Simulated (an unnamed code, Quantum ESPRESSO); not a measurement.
# Tuning the work function of W(110), part 4 of 9

Aim: how a monolayer of each of several elements shifts the work function of W(110).

Quantum ESPRESSO 7.5; plane-wave DFT, PBE, GBRV ultrasoft pseudopotentials; geometry by the unnamed code with PAW datasets.

So far. Step 4 (Projections on atomic orbitals, clean face): The atomic orbitals miss 0.1 % of the occupied states; for empty states the projections can miss much more. Step 5 (Geometry from the unnamed code, Si overlayer): The relaxation lowers the energy by 8 meV an atom. Held were the atoms numbered 1, 2 and 3; the forces quoted are those on the free ones.

### 6. Self-consistent run, Si overlayer

Level of this step: plane-wave DFT, PBE, GBRV ultrasoft pseudopotentials (Quantum ESPRESSO 7.5).

Input file Si.esm.in:

```
&control
  prefix = 'Si.esm'
  outdir = './out'
  pseudo_dir = './pseudo'
  calculation = 'scf'
  tprnfor = .true.
/
&system
  ibrav = 0
  nat = 6
  ntyp = 2
  ecutwfc = 40
  ecutrho = 200
  occupations = 'smearing'
  smearing = 'mv'
  degauss = 0.02
  assume_isolated = 'esm'
  esm_bc = 'bc1'
/
&electrons
  conv_thr = 1e-07
  mixing_beta = 0.4
  electron_maxstep = 120
  mixing_mode = 'local-TF'
/
ATOMIC_SPECIES
  W   183.8400  w_pbe_v1.2.uspp.F.UPF
  Si  28.0850  si_pbe_v1.uspp.F.UPF
CELL_PARAMETERS angstrom
  2.23445742850000 -1.58000000000000 0.00000000000000
  2.23445742850000 1.58000000000000 0.00000000000000
  0.00000000000000 0.00000000000000 27.93782971420000
ATOMIC_POSITIONS crystal
  W   0.000000000000 0.000000000000 -0.198545385111
  W   0.500000000000 0.500000000000 -0.118565749911
  W   0.000000000000 0.000000000000 -0.038586114711
  W   0.500000000000 0.500000000000 0.042226280457
  W   0.000000000000 0.000000000000 0.123058165923
  Si  0.500000000000 0.500000000000 0.198545385111
K_POINTS automatic
  10 10 1 0 0 0
```

On the command line:

```sh
$ OMP_NUM_THREADS=1 mpirun -n 4 pw.x -nk 4 -in Si.esm.in > Si.esm.out
```

What it wrote:

```text
[banner, memory and clock lines left out]
Program PWSCF v.7.5 starts

          URL

     Message from routine setup:
     using ibrav=0 with symmetry is DISCOURAGED, use correct ibrav instead

     G-vector sticks info

     bravais-lattice index     =            0
     lattice parameter (alat)  =       5.1715  a.u.
     unit-cell volume          =    1331.2157 (a.u.)^3
     number of atoms/cell      =            6
     number of atomic types    =            2
     number of electrons       =        74.00
     number of Kohn-Sham states=           44
     kinetic-energy cutoff     =      40.0000  Ry
     charge density cutoff     =     200.0000  Ry
     scf convergence threshold =      1.0E-07
     mixing beta               =       0.4000
     number of iterations used =            8  local-TF  mixing
     Exchange-correlation= SLA  PW   PBE  PBE
                           (   1   4   3   4   0   0   0)

     Effective Screening Medium Method
     Boundary Conditions: Vacuum-Slab-Vacuum
     total charge in unit cell        =   0.0000
     grid points for fit at edges     =        4

     celldm(1)=   5.171501  celldm(2)=   0.000000  celldm(3)=   0.000000
     celldm(4)=   0.000000  celldm(5)=   0.000000  celldm(6)=   0.000000

     crystal axes: (cart. coord. in units of alat)
               a(1) = (   0.816497  -0.577350   0.000000 )
               a(2) = (   0.816497   0.577350   0.000000 )
               a(3) = (   0.000000   0.000000  10.208806 )

     reciprocal axes: (cart. coord. in units 2 pi/alat)
               b(1) = (  0.612372 -0.866025  0.000000 )
               b(2) = (  0.612372  0.866025 -0.000000 )
               b(3) = ( -0.000000  0.000000  0.097955 )

     PseudoPot. # 1 for W  read from file:
     ./pseudo/w_pbe_v1.2.uspp.F.UPF
     Pseudo is Ultrasoft + core correction, Zval = 14.0
     Generated by new atomic code, or converted to UPF format
     Using radial grid of  923 points,  8 beta functions with:
                l(1) =   0
                l(2) =   0
                l(3) =   0
                l(4) =   1
                l(5) =   1
                l(6) =   2
                l(7) =   2
                l(8) =   3
     Q(r) pseudized with  6 coefficients,  rinner =    1.350   1.350   1.350
                                                       1.350   1.350   1.350
                                                       1.350

     PseudoPot. # 2 for Si read from file:
     ./pseudo/si_pbe_v1.uspp.F.UPF
     Pseudo is Ultrasoft + core correction, Zval =  4.0
     Generated by new atomic code, or converted to UPF format
     Using radial grid of  899 points,  6 beta functions with:
                l(1) =   0
                l(2) =   0
                l(3) =   1
                l(4) =   1
                l(5) =   2
                l(6) =   2
     Q(r) pseudized with  8 coefficients,  rinner =    0.900   0.900   0.900
                                                       0.900   0.900

     atomic species   valence    mass     pseudopotential
     W                14.00   183.84000     W ( 1.00)
     Si                4.00    28.08500     Si( 1.00)

      4 Sym. Ops. (no inversion) found

   Cartesian axes

     site n.     atom                  positions (alat units)
         1        W      tau(   1) = (   0.0000000   0.0000000  -2.0269113  )
         2        W      tau(   2) = (   0.8164966   0.0000000  -1.2104147  )
         3        W      tau(   3) = (   0.0000000   0.0000000  -0.3939182  )
         4        W      tau(   4) = (   0.8164966   0.0000000   0.4310799  )
         5        W      tau(   5) = (   0.0000000   0.0000000   1.2562769  )
         6        Si     tau(   6) = (   0.8164966   0.0000000   2.0269113  )

     number of k points=    31  Marzari-Vanderbilt smearing, width (Ry)=  0.0200
                       cart. coord. in units 2pi/alat
        k(    1) = (   0.0000000   0.0000000   0.0000000), wk =   0.0200000
        k(    2) = (   0.0612372   0.0866025   0.0000000), wk =   0.0800000
        k(    3) = (   0.1224745   0.1732051   0.0000000), wk =   0.0800000
        k(    4) = (   0.1837117   0.2598076   0.0000000), wk =   0.0800000
        k(    5) = (   0.2449490   0.3464102   0.0000000), wk =   0.0800000
        k(    6) = (  -0.3061862  -0.4330127   0.0000000), wk =   0.0400000
        k(    7) = (   0.1224745   0.0000000   0.0000000), wk =   0.0400000
        k(    8) = (   0.1837117   0.0866025   0.0000000), wk =   0.0800000
        k(    9) = (   0.2449490   0.1732051   0.0000000), wk =   0.0800000
        k(   10) = (   0.3061862   0.2598076   0.0000000), wk =   0.0800000
        k(   11) = (  -0.2449490  -0.5196152   0.0000000), wk =   0.0800000
        k(   12) = (  -0.1837117  -0.4330127   0.0000000), wk =   0.0800000
        k(   13) = (  -0.1224745  -0.3464102   0.0000000), wk =   0.0800000
        k(   14) = (  -0.0612372  -0.2598076   0.0000000), wk =   0.0800000
        k(   15) = (   0.0000000  -0.1732051   0.0000000), wk =   0.0400000
        k(   16) = (   0.2449490   0.0000000   0.0000000), wk =   0.0400000
        k(   17) = (   0.3061862   0.0866025   0.0000000), wk =   0.0800000
        k(   18) = (   0.3674235   0.1732051   0.0000000), wk =   0.0800000
        k(   19) = (  -0.1837117  -0.6062178   0.0000000), wk =   0.0800000
        k(   20) = (  -0.1224745  -0.5196152   0.0000000), wk =   0.0800000
        k(   21) = (  -0.0612372  -0.4330127   0.0000000), wk =   0.0800000
        k(   22) = (   0.0000000  -0.3464102   0.0000000), wk =   0.0400000
        k(   23) = (   0.3674235  -0.0000000   0.0000000), wk =   0.0400000
        k(   24) = (   0.4286607   0.0866025   0.0000000), wk =   0.0800000
        k(   25) = (  -0.1224745  -0.6928203   0.0000000), wk =   0.0800000
        k(   26) = (  -0.0612372  -0.6062178   0.0000000), wk =   0.0800000
        k(   27) = (  -0.0000000  -0.5196152   0.0000000), wk =   0.0400000
        k(   28) = (   0.4898979   0.0000000   0.0000000), wk =   0.0400000
        k(   29) = (  -0.0612372  -0.7794229   0.0000000), wk =   0.0800000
        k(   30) = (   0.0000000  -0.6928203   0.0000000), wk =   0.0400000
        k(   31) = (  -0.6123724   0.0000000   0.0000000), wk =   0.0200000

     Dense  grid:    63671 G-vectors     FFT dimensions: (  24,  24, 240)

     Smooth grid:    45477 G-vectors     FFT dimensions: (  24,  24, 216)

     Initial potential from superposition of free atoms

     starting charge      73.4976, renormalised to      74.0000

     negative rho (up, down):  3.160E-01 0.000E+00
     Starting wfcs are   69 randomized atomic wfcs

[...]
-3.7592  -3.5801  -2.7949  -2.5789

          k =-0.1837-0.6062 0.0000 (  5670 PWs)   bands (ev):

   -79.2607 -79.2500 -79.2118 -79.1419 -79.0421 -44.0932 -44.0637 -44.0222
   -43.9273 -43.7578 -43.5777 -43.5029 -43.4893 -43.4088 -43.3125 -43.2589
   -43.1848 -43.1448 -43.1021 -42.9958 -12.0886 -10.2390 -10.1644  -9.9374
    -9.6197  -9.2692  -8.6745  -8.4357  -8.3458  -8.1935  -7.6603  -7.5343
    -7.5011  -6.9486  -6.7604  -6.4041  -6.2214  -4.9838  -4.5361  -4.2552
    -3.6247  -3.2077  -2.9459  -2.5831

          k =-0.1225-0.5196 0.0000 (  5686 PWs)   bands (ev):

   -79.2549 -79.2516 -79.2238 -79.1468 -79.0465 -44.0732 -44.0394 -43.9782
   -43.8770 -43.7110 -43.5373 -43.5075 -43.4738 -43.4422 -43.3558 -43.2677
   -43.2243 -43.1515 -43.1130 -43.0179 -11.7958 -10.2924 -10.1206  -9.9557
    -9.4156  -9.0256  -8.5396  -8.4328  -8.3537  -8.2334  -7.8716  -7.3378
    -7.2404  -7.0077  -6.6117  -5.9354  -5.6515  -5.0993  -4.9450  -4.1910
    -3.3546  -2.8991  -2.5922  -2.3333

          k =-0.0612-0.4330 0.0000 (  5715 PWs)   bands (ev):

   -79.2685 -79.2655 -79.2386 -79.1610 -79.0604 -43.9701 -43.9437 -43.8228
   -43.7419 -43.6040 -43.5239 -43.4824 -43.4360 -43.4015 -43.3519 -43.2448
   -43.2343 -43.1478 -43.1121 -43.0314 -12.9588 -10.3844 -10.2298  -9.7464
    -8.9901  -8.5562  -8.4913  -8.3088  -8.1189  -7.8768  -7.7357  -7.5710
    -7.2940  -7.0506  -6.8010  -6.2747  -5.9085  -5.3300  -4.8203  -4.0182
    -3.3745  -3.1893  -2.5978  -2.3160

          k = 0.0000-0.3464 0.0000 (  5712 PWs)   bands (ev):

   -79.2963 -79.2867 -79.2497 -79.1790 -79.0785 -43.8994 -43.8864 -43.7437
   -43.6777 -43.4586 -43.4033 -43.3650 -43.3619 -43.2991 -43.2583 -43.2499
   -43.1604 -43.0998 -43.0263 -43.0253 -14.1147 -11.3625 -10.7226  -9.7192
    -8.5945  -8.5380  -8.4439  -8.4000  -8.3551  -8.0980  -7.9789  -7.6127
    -7.5265  -7.0632  -6.8643  -6.6151  -6.0134  -5.2829  -4.9157  -4.2465
    -3.7763  -3.0174  -2.8029  -2.0908

          k = 0.3674-0.0000 0.0000 (  5626 PWs)   bands (ev):

   -79.2873 -79.2620 -79.2055 -79.1454 -79.0472 -43.8877 -43.8134 -43.7639
   -43.7408 -43.6396 -43.5939 -43.5662 -43.5297 -43.3783 -43.3696 -43.3645
   -43.2669 -43.1444 -43.1171 -42.9879 -13.8373 -11.4341 -10.5290  -9.9190
    -9.7829  -9.5939  -9.3131  -8.6232  -8.0376  -7.6727  -7.4007  -6.7668
    -6.5239  -5.8813  -5.4846  -5.3311  -4.9711  -4.7006  -4.6977  -4.4113
    -4.3096  -3.9309  -3.4641  -2.8187

          k = 0.4287 0.0866 0.0000 (  5698 PWs)   bands (ev):

   -79.2676 -79.2452 -79.1925 -79.1307 -79.0324 -43.9840 -43.9366 -43.8819
   -43.8454 -43.7643 -43.6298 -43.6091 -43.5636 -43.4972 -43.4231 -43.3537
   -43.2986 -43.1646 -43.1248 -43.0010 -12.9195 -10.9074 -10.1588  -9.9926
    -9.9626  -9.6889  -9.4682  -8.8642  -8.3617  -8.0463  -7.7548  -6.9749
    -6.3985  -6.1283  -5.4600  -5.2972  -4.6698  -4.5511  -4.4669  -4.3166
    -3.6313  -3.5345  -2.9954  -2.2108

          k =-0.1225-0.6928 0.0000 (  5704 PWs)   bands (ev):

   -79.2523 -79.2357 -79.1901 -79.1246 -79.0258 -44.0575 -44.0224 -43.9775
   -43.9007 -43.7634 -43.6568 -43.6452 -43.6100 -43.5286 -43.4487 -43.3961
   -43.2488 -43.2063 -43.1094 -43.0435 -11.7667 -10.2156 -10.0463  -9.9315
    -9.6414  -9.5045  -9.3516  -8.8104  -8.4218  -8.3284  -8.1737  -7.4421
    -7.1083  -6.3618  -6.1585  -5.2964  -5.0380  -4.5372  -4.1774  -3.9107
    -3.6607  -3.4670  -3.1612  -2.8584

          k =-0.0612-0.6062 0.0000 (  5693 PWs)   bands (ev):

   -79.2459 -79.2369 -79.2008 -79.1294 -79.0298 -43.9913 -43.9795 -43.9520
   -43.8564 -43.7643 -43.6979 -43.6581 -43.6299 -43.5294 -43.4830 -43.3713
   -43.2674 -43.1895 -43.1353 -43.0892 -10.9595  -9.7105  -9.6884  -9.5034
    -9.4311  -9.3696  -9.1354  -8.7724  -8.3372  -8.3031  -7.9719  -7.8182
    -7.3502  -7.0759  -6.2619  -5.8373  -5.2972  -4.8293  -4.4135  -4.0839
    -3.5406  -2.9416  -2.6930  -2.4928

          k =-0.0000-0.5196 0.0000 (  5696 PWs)   bands (ev):

   -79.2510 -79.2479 -79.2208 -79.1433 -79.0431 -43.9397 -43.9129 -43.7908
   -43.7888 -43.7240 -43.6891 -43.6227 -43.5621 -43.5117 -43.3857 -43.3541
   -43.2581 -43.2284 -43.1359 -43.1044 -11.8056  -9.6241  -9.5171  -9.4038
    -9.0281  -8.9389  -8.7092  -8.4051  -8.3716  -8.0013  -7.7893  -7.6490
    -7.4919  -6.9574  -6.5469  -5.7954  -5.6323  -5.6009  -4.7387  -4.1905
    -3.4440  -2.9514  -2.6549  -2.1624

          k = 0.4899 0.0000 0.0000 (  5676 PWs)   bands (ev):

   -79.2541 -79.2313 -79.1779 -79.1164 -79.0184 -44.1122 -44.0282 -43.9071
   -43.8297 -43.7800 -43.7586 -43.6449 -43.6268 -43.5862 -43.4803 -43.3730
   -43.3406 -43.2242 -43.1282 -42.9845 -12.2625 -11.0355 -10.5516 -10.4277
   -10.2136 -10.0778  -9.6512  -9.2966  -8.3314  -8.1721  -7.2300  -7.0886
    -6.3110  -5.7762  -4.9828  -4.8691  -4.4161  -4.0528  -4.0389  -3.4725
    -3.0047  -2.4090  -2.2433  -1.5559

          k =-0.0612-0.7794 0.0000 (  5716 PWs)   bands (ev):

   -79.2445 -79.2240 -79.1735 -79.1106 -79.0125 -44.1678 -44.0800 -43.9564
   -43.8838 -43.7954 -43.7722 -43.6756 -43.6722 -43.6035 -43.4861 -43.4352
   -43.3062 -43.2511 -43.1159 -43.0011 -11.4783 -10.7979 -10.5944 -10.4782
   -10.1351 -10.0890  -9.5015  -9.2809  -8.4366  -8.1971  -7.8142  -7.3599
    -6.6195  -6.3619  -5.3674  -4.4988  -4.0639  -3.9148  -3.8309  -3.4765
    -3.0773  -2.4557  -2.0936  -1.7306

          k = 0.0000-0.6928 0.0000 (  5720 PWs)   bands (ev):

   -79.2418 -79.2262 -79.1818 -79.1156 -79.0168 -44.1040 -44.0167 -43.8911
   -43.8676 -43.8370 -43.8120 -43.6923 -43.6577 -43.6183 -43.5074 -43.4414
   -43.3039 -43.2189 -43.1105 -43.0516 -10.7576 -10.3304 -10.2070 -10.0252
    -9.8674  -9.5880  -9.0273  -9.0095  -8.6207  -8.4896  -7.8926  -7.8903
    -7.3238  -6.6086  -6.4069  -5.0954  -4.5255  -3.8910  -3.7900  -3.0761
    -2.9746  -2.4925  -2.3986  -2.0806

          k =-0.6124 0.0000 0.0000 (  5686 PWs)   bands (ev):

   -79.2414 -79.2195 -79.1673 -79.1053 -79.0074 -44.2229 -44.1287 -43.9943
   -43.9076 -43.8032 -43.7512 -43.7186 -43.6880 -43.5704 -43.5218 -43.4131
   -43.3266 -43.2646 -43.1214 -42.9829 -11.4535 -10.9588 -10.8274 -10.7130
   -10.3778 -10.3089  -9.6776  -9.3135  -8.3513  -8.2194  -7.9689  -7.4002
    -6.2953  -5.9178  -4.7088  -4.6049  -4.1072  -4.0062  -3.6273  -3.3274
    -3.1406  -2.1121  -1.8132  -0.6189

     the Fermi energy is    -5.0748 ev

!    total energy              =    -805.12539066 Ry
     estimated scf accuracy    <       0.00000005 Ry
     smearing contrib. (-TS)   =      -0.00183319 Ry
     internal energy E=F+TS    =    -805.12355747 Ry

     The total energy is F=E-TS. E is the sum of the following terms:
     one-electron contribution =   20501.24541921 Ry
     hartree contribution      =  -10279.37254079 Ry
     xc contribution           =    -210.38300076 Ry
     ewald contribution        =  -10816.61343513 Ry

     convergence has been achieved in  38 iterations

     negative rho (up, down):  3.286E-01 0.000E+00

     Forces acting on atoms (cartesian axes, Ry/au):

     atom    1 type  1   force =     0.00000000    0.00000000    0.01392854
     atom    2 type  1   force =     0.00000000    0.00000000   -0.02893643
     atom    3 type  1   force =     0.00000000    0.00000000    0.01472988
     atom    4 type  1   force =     0.00000000    0.00000000    0.00014172
     atom    5 type  1   force =     0.00000000    0.00000000    0.00063494
     atom    6 type  2   force =     0.00000000    0.00000000    0.00018283

     Total force =     0.035338     Total SCF correction =     0.002426

     XML data file, charge density, pseudopotentials, collected wavefunctions

Note: The following floating-point exceptions are signalling: IEEE_DIVIDE_BY_ZERO IEEE_UNDERFLOW_FLAG
Note: The following floating-point exceptions are signalling: IEEE_DIVIDE_BY_ZERO IEEE_UNDERFLOW_FLAG
Note: The following floating-point exceptions are signalling: IEEE_DIVIDE_BY_ZERO IEEE_UNDERFLOW_FLAG
Note: The following floating-point exceptions are signalling: IEEE_DIVIDE_BY_ZERO IEEE_UNDERFLOW_FLAG
```

Read from the output:

- free energy: -10954.2890 eV
- Fermi energy: -5.075 eV
- vacuum line at the lower end of the cell, over the Fermi level: 4.916 eV
- vacuum line at the upper end of the cell, over the Fermi level: 5.234 eV

The potential energy, planar mean oscillates, so the rows of the table below give means over windows of 2.21 Å about each position, cut where the curve ends. Its maxima inside the range that stand out by 2 % of the span (Å: eV): -4.4: -2.81, -2.2: -3.03, 0.0: -2.76, 2.3: -2.65, 4.5: -2.70. Its minima: -5.6: -15.3, -3.3: -15.8, -1.1: -15.8, 1.2: -15.8, 3.5: -15.7, 5.6: -15.1.

Electrostatic potential energy of an electron; zero at the Fermi level. Table of potential energy, planar mean by z; means over each step:

```csv
z (Å),"potential energy, planar mean (eV)"
-12.87,4.92
-10.66,4.91
-8.45,4.73
-6.24,-6.43
-4.03,-9.69
-1.82,-9.80
0.39,-9.55
2.60,-9.50
4.81,-9.24
7.02,1.97
9.23,5.23
11.44,5.23
13.65,5.23
```

The covered face stands at 5.23 eV against 4.84 eV when clean.

Inside the slab this potential holds the local part of the pseudopotentials, which can be repulsive at the nuclei; only its value in the vacuum has a meaning of its own.

[end of part 4 of 9]

[Logs are printed without paths, hosts, clocks, repeated set-up lines and the standing remarks that a program may print on its own settings, such as how far it seeks lower states.]

[Hosts, paths, dates, database ids (printed as entryN), source tags and the programs' standing remarks are cut or masked in the printed files.]

[Maps of the electrostatic potential energy from the unnamed code leave out the sawtooth potential of an applied field or a dipole correction, so their vacuum need not be flat; planar profiles and work functions include it.]
